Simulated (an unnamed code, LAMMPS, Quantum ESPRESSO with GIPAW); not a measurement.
# What 7Li NMR sees in a model borosilicate glass

The model is a borosilicate glass of 31 atoms, Si5B4Li4O18, relaxed by DFT.

```
Si B Li O
1.0
     7.33468   -0.09651   -0.06720
    -0.09651    7.48379   -0.07438
    -0.06720   -0.07438    7.18058
Si B Li O
5 4 4 18
Cartesian
  1.0608 4.4538 6.2558
  0.9428 0.1612 6.6798
  3.8378 5.3168 0.1635
  6.1027 3.3050 0.7508
  3.5497 7.2997 2.5424
  4.5651 5.8803 4.6643
  6.0320 1.4297 3.0129
  0.9919 0.6118 2.3246
  6.0050 1.5631 5.6241
  6.4809 3.7687 3.8960
  3.3641 2.2873 6.7521
  7.0408 6.5623 4.3461
  1.4940 1.9355 4.5298
  0.6338 0.2086 1.0859
  7.3638 0.7148 3.2254
  6.3541 2.6271 2.2021
  5.0065 0.6453 2.3885
  5.6012 1.9250 4.3712
  3.2309 6.3899 1.2188
  5.4314 2.2454 6.7201
  0.1460 4.0962 0.3305
  5.6771 5.3927 4.1365
  2.0926 1.1357 6.2018
  4.9211 4.4017 0.9616
  3.5157 6.4382 3.9167
  0.7890 3.6442 4.9199
  4.3716 5.9762 6.0555
  2.3054 0.8149 2.7427
  6.8603 0.5160 5.8408
  0.9367 6.0961 6.0308
  2.6016 4.1695 6.8623
```

Atoms are numbered through the whole cell, in this order.

```tsv
atom	surroundings	mean bond (Å)
Li10	Li[4]	1.971
Li11	Li[3]	1.968
Li12	Li[4]	1.999
Li13	Li[4]	2.080
```

Estimate the calculated NMR parameters of the sites listed (PBE; shieldings by GIPAW, field gradients by a separate PAW run).

Shifts follow from reference lines fitted to measured solids with this functional and these files. 7Li: δ = (88.02 − σ), zero at aqueous Li+, fitted to 7 measured sites in Li2CO3, Li2O, Li2S, Li2Si2O5, Li3PO4, LiF and SrLi2SiO4, with a scatter of 0.56 ppm (standard error over the points kept). Those crystals were relaxed in atoms and cell by the unnamed code on the PAW set used for this model (soft_1). The σ that goes into the line is σ_iso plus the shape term of a spherical sample, 6.8 ppm here.

σ_iso holds no macroscopic shape term. C_Q is for 7Li.

```tsv
atom	σ_iso (ppm)	span (ppm)	δ_iso (ppm)	C_Q (MHz)	η_Q
Li10	81.97	13.9	-0.77	-0.230	0.71
Li11	82.06	19.4	-0.86	-0.328	0.77
Li12	81.82	13.7	-0.62	0.242	0.88
Li13	81.86	11.2	-0.65	-0.268	0.68
```

The shares of structural units belong to this one small cell, cooled at 20 K/ps, and are not those of a real glass; strain and the lack of motion tend to raise C_Q of tetrahedral and modifier sites. The k mesh (2×2×2, shifted) is coarse and was not converged for this cell. The reference line of 7Li has a scatter of 0.56 ppm.

Measured cost of this study's runs, whether or not they are used above (PBE, Li4Si5B4O18, 31 atoms, k-mesh 2×2×2), on shared hosts:

| program | run | cutoff | hardware | wall time |
| --- | --- | --- | --- | --- |
| unnamed code | SCF and fields at the nuclei | 420 eV | 4 threads of Arm Neoverse V1 | 9.9 s |

Each time is that of one step. Some steps read the files of earlier runs, which need not all be listed here.

[Logs are printed without paths, hosts, clocks, repeated set-up lines and the standing remarks that a program may print on its own settings, such as how far it seeks lower states.]

[Hosts, paths, dates, database ids (printed as entryN), source tags and the programs' standing remarks are cut or masked in the printed files.]

[Where a shifted k mesh is named, it is that of the shielding runs; field gradients and relaxations by the unnamed code can have run on the unshifted mesh.]

[This study's Quantum ESPRESSO runs used a patched development version (8.0dev).]
